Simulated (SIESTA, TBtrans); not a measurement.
# Green-function transport: 1 layer of Pt in V(100), on the host's in-plane sites, first of a series, part 2 of 2

How does the conductance change along a series of junctions, the first being 1 layer of Pt in V(100), on the host's in-plane sites? The current runs along the third cell vector; the first and last atoms are layers of the leads.

SIESTA 5.4.2 and TBtrans 5.4.2; LDA, numerical atomic orbitals (DZP), PseudoDojo norm-conserving files converted to PSML; Green functions with half-infinite leads (the session's first sound run).

So far, transmission at the Fermi level: step 4 (T(E) at 0 V, 18 atoms, case layers 1) 0.944; step 6 (2 layers of Pt in V(100), on the host's in-plane sites, case …) 0.764; step 8 (20 atoms, case layers 3) 0.591.

## Step 9: The junction at zero bias, 20 atoms, case layers 4

This step: LDA, numerical atomic orbitals (DZP), PseudoDojo norm-conserving files converted to PSML; periodic run of the junction (SIESTA 5.4.2).

System of this step: 4 layers of Pt in V(100), on the host's in-plane sites. The cell holds 20 atoms: 16 V and 4 Pt. Cell: a = 2.990 Å, b = 2.990 Å, c = 30.919 Å, α = 90.0°, β = 90.0°, γ = 90.0°. Regions: left electrode layer, 6 atoms (6 V); scattering region, 8 atoms (4 V and 4 Pt); right electrode layer, 6 atoms (6 V). The structure's axis is c.

Changed here: layers 4.

The input, DEV.fdf:

```
SystemLabel DEV
NumberOfAtoms 20
NumberOfSpecies 2
%block ChemicalSpeciesLabel
  1 23 V
  2 78 Pt
%endblock ChemicalSpeciesLabel
LatticeConstant 1.0 Ang
%block LatticeVectors
  2.990000 0.000000 0.000000
  0.000000 2.990000 0.000000
  0.000000 0.000000 30.918890
%endblock LatticeVectors
AtomicCoordinatesFormat Ang
%block AtomicCoordinatesAndAtomicSpecies
  0.000000 0.000000 0.747500 1
  1.495000 1.495000 2.242500 1
  0.000000 0.000000 3.737500 1
  1.495000 1.495000 5.232500 1
  0.000000 0.000000 6.727500 1
  1.495000 1.495000 8.222500 1
  0.000000 0.000000 9.717500 1
  1.495000 1.495000 11.212500 1
  0.000000 0.000000 12.834861 2
  1.495000 1.495000 14.584584 2
  0.000000 0.000000 16.334306 2
  1.495000 1.495000 18.084028 2
  0.000000 0.000000 19.706390 1
  1.495000 1.495000 21.201390 1
  0.000000 0.000000 22.696390 1
  1.495000 1.495000 24.191390 1
  0.000000 0.000000 25.686390 1
  1.495000 1.495000 27.181390 1
  0.000000 0.000000 28.676390 1
  1.495000 1.495000 30.171390 1
%endblock AtomicCoordinatesAndAtomicSpecies
XC.Functional LDA
XC.Authors PW92
PAO.BasisSize DZP
PAO.EnergyShift 0.01 Ry
PAO.SplitNorm 0.15
Mesh.Cutoff 300 Ry
ElectronicTemperature 300 K
Spin non-polarized
MaxSCFIterations 200
SCF.MustConverge true
SCF.DM.Tolerance 0.0001
SCF.H.Tolerance 0.001 eV
SCF.Mixer.Method Pulay
SCF.Mixer.Weight 0.05
SCF.Mixer.History 10
WriteMullikenPop 1
%block kgrid.MonkhorstPack
  10 0 0 0.0
  0 10 0 0.0
  0 0 2 0.0
%endblock kgrid.MonkhorstPack
%block TS.Elecs
  Left
  Right
%endblock TS.Elecs
%block TS.Elec.Left
  HS ELEC.TSHS
  DM-init bulk
  chemical-potential Left
  semi-inf-direction -A3
  electrode-position 1
  bulk true
  Eta 0.0001 eV
  Out-of-core true
  tbt.Out-of-core false
%endblock TS.Elec.Left
%block TS.Elec.Right
  HS ELEC.TSHS
  DM-init bulk
  chemical-potential Right
  semi-inf-direction +A3
  electrode-position end -1
  bulk true
  Eta 0.0001 eV
  Out-of-core true
  tbt.Out-of-core false
%endblock TS.Elec.Right
%block TS.ChemPots
  Left
  Right
%endblock TS.ChemPots
%block TS.ChemPot.Left
  mu V/2
  contour.eq
    begin
      C-Left
      T-Left
    end
%endblock TS.ChemPot.Left
%block TS.Contour.C-Left
  part circle
  from -120.0 eV + V/2 to -10 kT + V/2
  points 40
  method g-legendre
%endblock TS.Contour.C-Left
%block TS.Contour.T-Left
  part tail
  from prev to inf
  points 10
  method g-fermi
%endblock TS.Contour.T-Left
%block TS.ChemPot.Right
  mu -V/2
  contour.eq
    begin
      C-Right
      T-Right
    end
%endblock TS.ChemPot.Right
%block TS.Contour.C-Right
  part circle
  from -120.0 eV - V/2 to -10 kT - V/2
  points 40
  method g-legendre
%endblock TS.Contour.C-Right
%block TS.Contour.T-Right
  part tail
  from prev to inf
  points 10
  method g-fermi
%endblock TS.Contour.T-Right
TS.Elecs.Neglect.Principal true
TS.Contours.Eq.Pole 2.5 eV
%block TS.Contours.nEq
  neq
%endblock TS.Contours.nEq
%block TS.Contour.nEq.neq
  part line
  from -|V|/2 - 5 kT to |V|/2 + 5 kT
  delta 0.02 eV
  method mid-rule
%endblock TS.Contour.nEq.neq
Diag.ParallelOverK true
SaveElectrostaticPotential true
DM.UseSaveDM true
SolutionMethod diagon
TS.HS.Save true
```

Command:

```
> OMP_NUM_THREADS=1 mpirun -n 4 siesta DEV.fdf > s3.scf0.out
```

Wall time 6.1 min (4 MPI ranks of Arm Neoverse V1, shared host); peak memory 1.1 GiB.

Counted from each run's Fermi level, the end layer's on-site energies lie 0.0059 eV from those of the bulk electrode, a small step on average. The largest force on an atom between the electrode layers is 1.9 eV/Å, so this geometry lies well off its minimum at this level.

## Step 10: T(E) at 0 V, 20 atoms, case layers 4

This step: LDA, numerical atomic orbitals (DZP), PseudoDojo norm-conserving files converted to PSML; Hamiltonian of the periodic cell between leads' self-energies (TBtrans 5.4.2).

The input, TBT.fdf:

```
TS.Voltage 0 eV
TBT.HS DEV.TSHS
%block TBT.k
  18 0 0 0.0
  0 18 0 0.0
  0 0 1 0.0
%endblock TBT.k
%block TBT.Contour.line
  from -1.02 eV to 1.02 eV
  delta 0.04 eV
  method mid-rule
%endblock TBT.Contour.line
TBT.T.Bulk true
TBT.DOS.Gf true
TBT.T.Eig 0
TBT.Elecs.Eta 0.0001 eV
%include DEV.fdf
```

Command:

```
> OMP_NUM_THREADS=1 mpirun -n 4 tbtrans TBT.fdf > s3.tbt0.out
```

It took 5.8 min on 4 MPI ranks; peak memory 0.22 GiB.

One spin. Transmission against energy, zero at the Fermi level:

energy (eV), transmission and a bar from the least value:
```
   -1.000      0.328 #####
   -0.920      0.471 ###############
   -0.800      0.521 ###################
   -0.720      0.533 ####################
   -0.680      0.677 ##############################
   -0.600      0.468 ###############
   -0.520      0.583 #######################
   -0.480      0.638 ###########################
   -0.440      0.616 ##########################
   -0.320      0.608 #########################
   -0.240      0.634 ###########################
   -0.160      0.621 ##########################
   -0.120      0.652 ############################
   -0.040      0.590 ########################
    0.000      0.535 ####################
    0.040      0.511 ##################
    0.160      0.436 #############
    0.240      0.412 ###########
    0.320      0.340 ######
    0.440      0.272 #
    0.520      0.257 
    0.600      0.272 #
    0.640      0.319 ####
    0.720      0.288 ##
    0.800      0.286 ##
    0.920      0.318 ####
    1.000      0.276 #
```

The conductance is 0.545 G0, 0.58 times that of the case layers 1. Per area that is a resistance of 0.00212 Ω µm², or 1.67 fΩ m² once the contact resistance of the lead's 2.565 channels (thermal mean) is taken off.

## Step 11: Self-consistent junction, 0 V, 22 atoms, case layers 5

This step: LDA, numerical atomic orbitals (DZP), PseudoDojo norm-conserving files converted to PSML; periodic run of the junction (SIESTA 5.4.2).

System of this step: 5 layers of Pt in V(100), on the host's in-plane sites. The cell holds 22 atoms: 17 V and 5 Pt. Cell: a = 2.990 Å, b = 2.990 Å, c = 34.164 Å, α = 90.0°, β = 90.0°, γ = 90.0°. Regions: left electrode layer, 6 atoms (6 V); scattering region, 10 atoms (5 V and 5 Pt); right electrode layer, 6 atoms (6 V). The structure's axis is c.

Changed here: layers 5.

DEV.fdf, as its differences from that of step 9:

```diff
@@ -1,3 +1,3 @@
 SystemLabel DEV
-NumberOfAtoms 20
+NumberOfAtoms 22
 NumberOfSpecies 2
@@ -11,3 +11,3 @@
   0.000000 2.990000 0.000000
-  0.000000 0.000000 30.918890
+  0.000000 0.000000 34.163612
 %endblock LatticeVectors
@@ -27,10 +27,12 @@
   1.495000 1.495000 18.084028 2
-  0.000000 0.000000 19.706390 1
-  1.495000 1.495000 21.201390 1
-  0.000000 0.000000 22.696390 1
-  1.495000 1.495000 24.191390 1
-  0.000000 0.000000 25.686390 1
-  1.495000 1.495000 27.181390 1
-  0.000000 0.000000 28.676390 1
-  1.495000 1.495000 30.171390 1
+  0.000000 0.000000 19.833751 2
+  1.495000 1.495000 21.456112 1
+  0.000000 0.000000 22.951112 1
+  1.495000 1.495000 24.446112 1
+  0.000000 0.000000 25.941112 1
+  1.495000 1.495000 27.436112 1
+  0.000000 0.000000 28.931112 1
+  1.495000 1.495000 30.426112 1
+  0.000000 0.000000 31.921112 1
+  1.495000 1.495000 33.416112 1
 %endblock AtomicCoordinatesAndAtomicSpecies
```

Command:

```
> OMP_NUM_THREADS=1 mpirun -n 4 siesta DEV.fdf > s4.scf0.out
```

It took 10 min on 4 MPI ranks; peak memory 1.1 GiB.

Counted from each run's Fermi level, the end layer's on-site energies lie 0.0060 eV from those of the bulk electrode, a small step on average. The largest force on an atom between the electrode layers is 1.9 eV/Å, so this geometry lies well off its minimum at this level.

## Step 12: T(E) at 0 V, 22 atoms, case layers 5

This step: LDA, numerical atomic orbitals (DZP), PseudoDojo norm-conserving files converted to PSML; Hamiltonian of the periodic cell between leads' self-energies (TBtrans 5.4.2).

TBT.fdf is that of step 10.

Command:

```
> OMP_NUM_THREADS=1 mpirun -n 4 tbtrans TBT.fdf > s4.tbt0.out
```

Run time: 5.8 min. Hardware: 4 MPI ranks; peak memory 0.24 GiB.

One spin. The transmission by energy, zero at the Fermi level:

| energy (eV) | transmission |
| --- | --- |
| -1.000 | 0.379 |
| -0.920 | 0.489 |
| -0.840 | 0.514 |
| -0.800 | 0.504 |
| -0.720 | 0.464 |
| -0.640 | 0.557 |
| -0.600 | 0.525 |
| -0.520 | 0.495 |
| -0.440 | 0.541 |
| -0.400 | 0.554 |
| -0.320 | 0.490 |
| -0.240 | 0.642 |
| -0.160 | 0.713 |
| -0.040 | 0.574 |
| 0.000 | 0.554 |
| 0.040 | 0.543 |
| 0.160 | 0.524 |
| 0.240 | 0.486 |
| 0.320 | 0.304 |
| 0.440 | 0.261 |
| 0.520 | 0.255 |
| 0.600 | 0.251 |
| 0.720 | 0.235 |
| 0.800 | 0.235 |
| 0.920 | 0.198 |
| 1.000 | 0.262 |

The conductance is 0.559 G0, 0.59 times that of the case layers 1. Per area that is a resistance of 0.00206 Ω µm², or 1.61 fΩ m² once the contact resistance of the lead's 2.565 channels (thermal mean) is taken off.

## Step 13: Self-consistent junction, 0 V, 22 atoms, case layers 6

This step: LDA, numerical atomic orbitals (DZP), PseudoDojo norm-conserving files converted to PSML; periodic run of the junction (SIESTA 5.4.2).

System of this step: 6 layers of Pt in V(100), on the host's in-plane sites. The cell holds 22 atoms: 16 V and 6 Pt. Its edges and angles: a = 2.990 Å, b = 2.990 Å, c = 34.418 Å, α = 90.0°, β = 90.0°, γ = 90.0°. Regions: left electrode layer, 6 atoms (6 V); scattering region, 10 atoms (4 V and 6 Pt); right electrode layer, 6 atoms (6 V). The structure's axis is c.

Changed here: layers 6.

DEV.fdf, as its differences from that of step 11:

```diff
@@ -11,3 +11,3 @@
   0.000000 2.990000 0.000000
-  0.000000 0.000000 34.163612
+  0.000000 0.000000 34.418334
 %endblock LatticeVectors
@@ -28,11 +28,11 @@
   0.000000 0.000000 19.833751 2
-  1.495000 1.495000 21.456112 1
-  0.000000 0.000000 22.951112 1
-  1.495000 1.495000 24.446112 1
-  0.000000 0.000000 25.941112 1
-  1.495000 1.495000 27.436112 1
-  0.000000 0.000000 28.931112 1
-  1.495000 1.495000 30.426112 1
-  0.000000 0.000000 31.921112 1
-  1.495000 1.495000 33.416112 1
+  1.495000 1.495000 21.583473 2
+  0.000000 0.000000 23.205834 1
+  1.495000 1.495000 24.700834 1
+  0.000000 0.000000 26.195834 1
+  1.495000 1.495000 27.690834 1
+  0.000000 0.000000 29.185834 1
+  1.495000 1.495000 30.680834 1
+  0.000000 0.000000 32.175834 1
+  1.495000 1.495000 33.670834 1
 %endblock AtomicCoordinatesAndAtomicSpecies
```

Command:

```
> OMP_NUM_THREADS=1 mpirun -n 4 siesta DEV.fdf > s5.scf0.out
```

Wall time 8.3 min (4 MPI ranks); peak memory 1.1 GiB.

Counted from each run's Fermi level, the end layer's on-site energies lie 0.0050 eV from those of the bulk electrode, a small step on average. The largest force on an atom between the electrode layers is 1.9 eV/Å, so this geometry lies well off its minimum at this level.

## Step 14: T(E) at 0 V, 22 atoms, case layers 6

This step: LDA, numerical atomic orbitals (DZP), PseudoDojo norm-conserving files converted to PSML; Hamiltonian of the periodic cell between leads' self-energies (TBtrans 5.4.2).

TBT.fdf is that of step 12.

Command:

```
> OMP_NUM_THREADS=1 mpirun -n 4 tbtrans TBT.fdf > s5.tbt0.out
```

It took 5.8 min on 4 MPI ranks; peak memory 0.24 GiB.

One spin. Table of transmission by energy, zero at the Fermi level:

| energy (eV) | transmission |
| --- | --- |
| -1.000 | 0.435 |
| -0.960 | 0.460 |
| -0.920 | 0.417 |
| -0.880 | 0.399 |
| -0.800 | 0.460 |
| -0.720 | 0.496 |
| -0.640 | 0.605 |
| -0.600 | 0.494 |
| -0.520 | 0.509 |
| -0.440 | 0.475 |
| -0.360 | 0.475 |
| -0.320 | 0.447 |
| -0.240 | 0.552 |
| -0.160 | 0.569 |
| -0.120 | 0.491 |
| -0.040 | 0.475 |
| 0.000 | 0.522 |
| 0.040 | 0.535 |
| 0.120 | 0.486 |
| 0.160 | 0.484 |
| 0.240 | 0.357 |
| 0.320 | 0.292 |
| 0.360 | 0.276 |
| 0.440 | 0.234 |
| 0.520 | 0.223 |
| 0.600 | 0.270 |
| 0.640 | 0.260 |
| 0.720 | 0.230 |
| 0.800 | 0.237 |
| 0.880 | 0.223 |
| 0.920 | 0.228 |
| 1.000 | 0.237 |

The conductance is 0.508 G0, 0.54 times that of the case layers 1. Per area that is a resistance of 0.00227 Ω µm², or 1.82 fΩ m² once the contact resistance of the lead's 2.565 channels (thermal mean) is taken off.

## Step 15: The series together

The runs compared:

| case | conductance (G₀) |
| --- | --- |
| layers 1 | 0.9436 |
| layers 2 | 0.7263 |
| layers 3 | 0.5529 |
| layers 4 | 0.5451 |
| layers 5 | 0.5595 |
| layers 6 | 0.5078 |

The runs together. Table of transmission by energy, zero at the Fermi level:

| energy (eV) | layers 1 | layers 2 | layers 3 | layers 4 | layers 5 | layers 6 |
| --- | --- | --- | --- | --- | --- | --- |
| -1.000 | 0.631 | 0.532 | 0.677 | 0.328 | 0.379 | 0.435 |
| -0.880 | 0.696 | 0.525 | 0.762 | 0.525 | 0.476 | 0.399 |
| -0.840 | 0.679 | 0.520 | 0.756 | 0.530 | 0.514 | 0.450 |
| -0.720 | 0.639 | 0.494 | 0.613 | 0.533 | 0.464 | 0.496 |
| -0.640 | 0.718 | 0.570 | 0.738 | 0.609 | 0.557 | 0.605 |
| -0.560 | 0.642 | 0.577 | 0.556 | 0.504 | 0.518 | 0.519 |
| -0.440 | 0.577 | 0.572 | 0.526 | 0.616 | 0.541 | 0.475 |
| -0.280 | 0.756 | 0.543 | 0.577 | 0.627 | 0.531 | 0.521 |
| -0.160 | 0.915 | 0.652 | 0.666 | 0.621 | 0.713 | 0.569 |
| 0.000 | 0.944 | 0.764 | 0.591 | 0.535 | 0.554 | 0.522 |
| 0.080 | 0.983 | 0.627 | 0.465 | 0.475 | 0.520 | 0.505 |
| 0.160 | 0.949 | 0.605 | 0.439 | 0.436 | 0.524 | 0.484 |
| 0.280 | 0.757 | 0.558 | 0.417 | 0.372 | 0.413 | 0.299 |
| 0.440 | 0.563 | 0.411 | 0.336 | 0.272 | 0.261 | 0.234 |
| 0.560 | 0.500 | 0.381 | 0.292 | 0.283 | 0.246 | 0.250 |
| 0.720 | 0.496 | 0.383 | 0.284 | 0.288 | 0.235 | 0.230 |
| 0.840 | 0.493 | 0.395 | 0.286 | 0.284 | 0.214 | 0.213 |
| 0.880 | 0.526 | 0.385 | 0.282 | 0.279 | 0.201 | 0.223 |
| 1.000 | 0.473 | 0.401 | 0.249 | 0.276 | 0.262 | 0.237 |

## Step 16: The series

This step: conductance over a series of junctions (SIESTA post-processed).

The members are gathered to read the trend.

Conductance against layers:

| layers | conductance (G0 = 2e²/h, a cell) |
| --- | --- |
| 1.00 | 0.944 |
| 2.00 | 0.726 |
| 3.00 | 0.553 |
| 4.00 | 0.545 |
| 5.00 | 0.559 |
| 6.00 | 0.508 |

## Step 17: Results

| Item | Value |
| --- | --- |
| conductance, layers 1 | 0.944 G₀ |
| conductance, layers 6 | 0.508 G₀ |

In words: The conductance goes from 0.944 to 0.508 G0 as the number of layers goes from 1 to 6, falling but for a rise from 4 to 5. In the case layers 1 the junction passes 37 % of what the lead's channels allow. The geometry stands as built, unrelaxed; at zero bias the first case bears forces up to 0.96 eV/Å on atoms away from the electrode layers. In the case layers 3 T(E) doesn't run one way near the Fermi level; it lies from 0.46 to 0.60 within 0.08 eV. The transverse mesh and the energy step were not refined, so the conductance is not shown to be converged. The film keeps the host's in-plane lattice and layer stacking, a strained phase that need not be stable. On a (100) face fcc and bcc stackings are joined by the ratio c/a, 1 for bcc and 1.41 for fcc; the thickest film has 1.17. Spin-orbit coupling is left out. Of the session's 22 records, 8 are not shown: repeated electrode runs and relaxations, cycles of the same form as earlier ones, some side tests of settings, or summaries that rest on unsound runs.

[Logs are printed without paths, hosts, clocks, repeated set-up lines and the standing remarks that a program may print on its own settings, such as how far it seeks lower states.]

[Hosts, paths, dates, database ids (printed as entryN), source tags and the programs' standing remarks are cut or masked in the printed files.]
